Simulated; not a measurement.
# What other settings do to the phonons of (ZnO)2(SiC)2 [0001] superlattice, started as wurtzite, part 2 of 2

Aim: a phonon run on (ZnO)2(SiC)2 [0001] superlattice, started as wurtzite at the usual settings, then tests of other inputs against it.

DFT PBEsol, scalar-relativistic, plane waves, PAW.

So far. Step 2 (Zone-centre response): Before it was imposed, the acoustic sum rule was missed by 5.7e-5 eV/Å². Small misses are needed for a sound result but don't prove that mesh and cutoff are converged. The lowest optical mode is real, 62.9 cm⁻¹.

The structure was built from a prototype and need not be the compound's stable phase.

## Step 4: Test: Gaussian smearing 0.3 eV

The change under test: Gaussian smearing 0.3 eV. Smearing changes how the states near the Fermi level or the gap screen a displacement. Against the base run the input also has a 2×2×1 q mesh.

input.yaml reads:

```yaml
crystal:
  lattice:
    - [3.1834761031, 0.0, 0.0]
    - [-1.5917380516, 2.7569711776, 0.0]
    - [0.0, 0.0, 10.5192966978]
  atoms:
    - { symbol: C, position: [0.3333333333, 0.6666666667, 0.6847313817] }
    - { symbol: C, position: [0.6666666667, 0.3333333333, 0.924444723] }
    - { symbol: O, position: [0.3333333333, 0.6666666667, 0.1941217203] }
    - { symbol: O, position: [0.6666666667, 0.3333333333, 0.4575745324] }
    - { symbol: Si, position: [0.3333333333, 0.6666666667, 0.5107254654] }
    - { symbol: Si, position: [0.6666666667, 0.3333333333, 0.7505912883] }
    - { symbol: Zn, position: [0.3333333333, 0.6666666667, -0.0097151279] }
    - { symbol: Zn, position: [0.6666666667, 0.3333333333, 0.2375260168] }
kpoints:
  mp_grid: { grid: [12, 12, 4] }
hamiltonian:
  xc: pbesol
scf:
  occupations: { method: gaussian, width: 0.3 }
output:
  eigenvalues: true
phonons:
  method: dfpt
  qmesh: [2, 2, 1]
  temperatures: { t_max: 1000, t_step: 50 }
  qpath:
    path:
      - [[0.0, 0.0, 0.0], [0.5, 0.0, 0.0], [0.33333333, 0.33333333, 0.0], [0.0, 0.0, 0.0], [0.0, 0.0, 0.5], [0.5, 0.0, 0.5], [0.33333333, 0.33333333, 0.5], [0.0, 0.0, 0.5]]
      - [[0.5, 0.0, 0.5], [0.5, 0.0, 0.0]]
      - [[0.33333333, 0.33333333, 0.5], [0.33333333, 0.33333333, 0.0]]
    npoints: 10
```

On the command line:

```bash
> dft run input.yaml --threads 8 --pin off --max-ram 14336MiB --backend cpu --events-out ev --progress --plain --runs-dir out
```

Numbers of over 12 decimals in the logs are rounded to 6 here.

Log:

```text
Engine: dft, aarch64-unknown-linux-gnu
Pseudopotentials: kind: paw
Pseudopotential: C, paw, valence charge 4, recommended cutoff 420 eV (normal), C.paw
Pseudopotential: O, paw, valence charge 6, recommended cutoff 420 eV (normal), O.paw
Pseudopotential: Si, paw, valence charge 4, recommended cutoff 420 eV (normal), Si.paw
Pseudopotential: Zn, paw, valence charge 12, recommended cutoff 420 eV (normal), Zn.paw
Functional definition: PBEsol
  exchange = pbesol_x
  correlation = pbesol_c
Crystal: 8 atoms, lattice volume = 92.325 Å³
Basis set: ecut = 420 eV, 1799 PW (Γ), exchange–correlation on 48×48×144 points (8 copies of the dense FFT grid, shifted against one another)
Bands: 34, of which v1, the nominal top of the filled ones, is band 26 counted from 1 (25 counted from 0)
Symmetry: 6 space group operations
k-points: 69 of 576 (time reversal used)
Non-local potential: C, projectors of the file, l = 0: 2, l = 1: 2, l = 2: 1
Non-local potential: O, projectors of the file, l = 0: 2, l = 1: 2, l = 2: 1
Non-local potential: Si, projectors of the file, l = 0: 2, l = 1: 2, l = 2: 2
Non-local potential: Zn, projectors of the file, l = 0: 2, l = 1: 2, l = 2: 3, l = 3: 1
PAW form: soft (Blöchl's): semilocal exchange-correlation on the pseudo side does not see the compensation charge
PAW frozen core: C, regenerated for the run's functional, and the local potential with it (the file was generated under x = pbe(κ = 0.804, μ = 0.219515), c = pbe(β = 0.066725))
PAW frozen core: O, regenerated for the run's functional, and the local potential with it (the file was generated under x = pbe(κ = 0.804, μ = 0.219515), c = pbe(β = 0.066725))
PAW frozen core: Si, regenerated for the run's functional, and the local potential with it (the file was generated under x = pbe(κ = 0.804, μ = 0.219515), c = pbe(β = 0.066725))
PAW frozen core: Zn, regenerated for the run's functional, and the local potential with it (the file was generated under x = pbe(κ = 0.804, μ = 0.219515), c = pbe(β = 0.066725))
PAW one-centre angular grid: C, 110 points (default); XC on 64 Gauss nodes
PAW one-centre angular grid: O, 110 points (default); XC on 64 Gauss nodes
PAW one-centre angular grid: Si, 110 points (default); XC on 64 Gauss nodes
PAW one-centre angular grid: Zn, 590 points (default); XC on 64 Gauss nodes
Initial density: superposition of atomic densities (neutral atoms: chi_scale 0, normalization atom), corrected by the library's trained network
Initial wavefunctions: pseudopotential atomic-orbital guess
Functional: x = pbesol(κ = 0.804, μ = 0.123457), c = pbesol(β = 0.046)
SCF iter   1: F=—  HF=-9417.619147 eV  |F-HF|=—  |Δ(HF+E_count)|=         —  Δρ=1.44e-2  dr2=2.37e-1  ethr=1.77e-3  ⟨swp⟩=5.6  Hψ=10410  notcnv=0
preconditioner: auto → Kerker (q_TF=auto, 2.479 Å⁻¹)  [metal: Δε(μ)=0.016 eV  Ē_g=11.535 eV  σ=0.300 eV  W_gap=0.03  n_scr=26 (ndim 8)  ℏωp=27.9 eV  f_vac=0.001  D(μ)=2.22/eV (n_scr^D=6)]
SCF iter   2: F=—  HF=-9417.578860 eV  |F-HF|=—  |Δ(HF+E_count)|=   4.03e-2  Δρ=5.96e-3  dr2=5.01e-2  ethr=4.56e-4  ⟨swp⟩=1.0  Hψ=2898  notcnv=0
SCF iter   3: F=—  HF=-9417.569278 eV  |F-HF|=—  |Δ(HF+E_count)|=   9.58e-3  Δρ=2.53e-3  dr2=6.59e-3  ethr=9.63e-5  ⟨swp⟩=2.1  Hψ=3634  notcnv=0
SCF iter   4: F=—  HF=-9417.567453 eV  |F-HF|=—  |Δ(HF+E_count)|=   1.82e-3  Δρ=9.72e-4  dr2=1.74e-3  ethr=1.27e-5  ⟨swp⟩=2.0  Hψ=3418  notcnv=0
SCF iter   5: F=—  HF=-9417.567186 eV  |F-HF|=—  |Δ(HF+E_count)|=   2.67e-4  Δρ=3.41e-4  dr2=2.69e-4  ethr=3.34e-6  ⟨swp⟩=2.9  Hψ=3831  notcnv=0
SCF iter   6: F=—  HF=-9417.567161 eV  |F-HF|=—  |Δ(HF+E_count)|=   2.48e-5  Δρ=1.50e-4  dr2=4.31e-5  ethr=5.18e-7  ⟨swp⟩=2.4  Hψ=3439  notcnv=0
SCF iter   7: F=—  HF=-9417.567157 eV  |F-HF|=—  |Δ(HF+E_count)|=   3.81e-6  Δρ=1.16e-4  dr2=2.86e-5  ethr=8.29e-8  ⟨swp⟩=2.0  Hψ=3500  notcnv=0
SCF iter   8: F=—  HF=-9417.567150 eV  |F-HF|=—  |Δ(HF+E_count)|=   6.90e-6  Δρ=3.76e-5  dr2=1.08e-5  ethr=5.49e-8  ⟨swp⟩=2.0  Hψ=3418  notcnv=0
SCF iter   9: F=—  HF=-9417.567147 eV  |F-HF|=—  |Δ(HF+E_count)|=   3.12e-6  Δρ=1.90e-5  dr2=3.13e-6  ethr=2.07e-8  ⟨swp⟩=1.2  Hψ=2476  notcnv=0
[...]
SCF iter  13: F=—  HF=-9417.567148 eV  |F-HF|=—  |Δ(HF+E_count)|=  6.29e-10  Δρ=2.19e-6  dr2=2.69e-9  ethr=2.16e-11  ⟨swp⟩=2.0  Hψ=3478  notcnv=0
SCF iter  14: F=—  HF=-9417.567148 eV  |F-HF|=—  |Δ(HF+E_count)|=  6.82e-10  Δρ=4.09e-7  dr2=3.49e-10  ethr=5.17e-12  ⟨swp⟩=2.0  Hψ=3558  notcnv=0
SCF iter  15: F=—  HF=-9417.567148 eV  |F-HF|=—  |Δ(HF+E_count)|=  4.18e-11  Δρ=1.47e-7  dr2=4.90e-11  ethr=1.00e-12  ⟨swp⟩=3.0  Hψ=4129  notcnv=0
SCF iter  16: F=—  HF=-9417.567148 eV  |F-HF|=—  |Δ(HF+E_count)|=    0.00e0  Δρ=1.31e-7  dr2=1.77e-11  ethr=1.00e-12  ⟨swp⟩=11.0  Hψ=13071  notcnv=0
SCF iter  17: F=-9417.567148 eV  HF=-9417.567148 eV  |F-HF|=3.64e-12  |Δ(HF+E_count)|=  3.64e-12  Δρ=5.32e-8  dr2=3.78e-12  ethr=1.00e-12  ⟨swp⟩=5.7  Hψ=9927  notcnv=0
SCF 1 converged in 17 iterations: F = -9417.567148 eV  dr2 = 3.78e-12
[...]
phonons: the bands overlap, so this run is a metal and interpolates without the dipole-dipole term. If the crystal is really an insulator or semiconductor, its LO-TO splitting is missing
NSCF: frozen V_eff on 69 k-points
NSCF: frozen V_eff on 164 k-points
DFPT response loops at q = (0, 0, 0) (fractional): preconditioner auto → Kerker (q_TF=auto, 2.479 Å⁻¹) (partly filled bands, converged f_vac=0.001); β = 1.00, the filter's whole step (`scf.mixing.beta` (0.50) is not read by the response loops under this deck's `scf.mixing.preconditioner`; to damp them name `kerker` or `kerker_dos`, under which they read `scf.mixing.beta`, and type it under 1.00, their step now; both keys bind the ground state too); Broyden in place of MSR1
NSCF: frozen V_eff on 328 k-points
DFPT response loops at q = (0, -0.5, 0) (fractional): mixed as the last ones told, above
```

Elapsed: 4.3 min, on 8 threads of Arm Neoverse N1, shared host; peak memory 1.7 GiB.

The run was cut off at the time limit after its SCF cycle had converged; no result of it is taken.

The program's message: “Warning: RAYON_”

## Step 5: Summary of results

| Property | Result |
| --- | --- |
| highest optical mode at the zone centre (no LO-TO term), base | 825 cm⁻¹ |
| lowest optical zone-centre mode, base | 62.9 cm⁻¹ |

With another q mesh the run ended with an error: a q mesh that the k mesh doesn't hold. With Gaussian smearing 0.3 eV the run was stopped at its time limit after 255 s, which says nothing on the setting. With no gap, or one that is small against the smearing, the frequencies hang on the k mesh and the smearing, most of all near Kohn anomalies. The starting cell was built on a prototype and not taken from a measurement, so the phase need not exist. These are harmonic frequencies at zero temperature: anharmonic shifts, linewidths and thermal expansion are left out.

[Logs are printed without paths, hosts, clocks, repeated set-up lines and the standing remarks that a program may print on its own settings, such as how far it seeks lower states.]

[Hosts, paths, dates, database ids (printed as entryN), source tags and the programs' standing remarks are cut or masked in the printed files.]
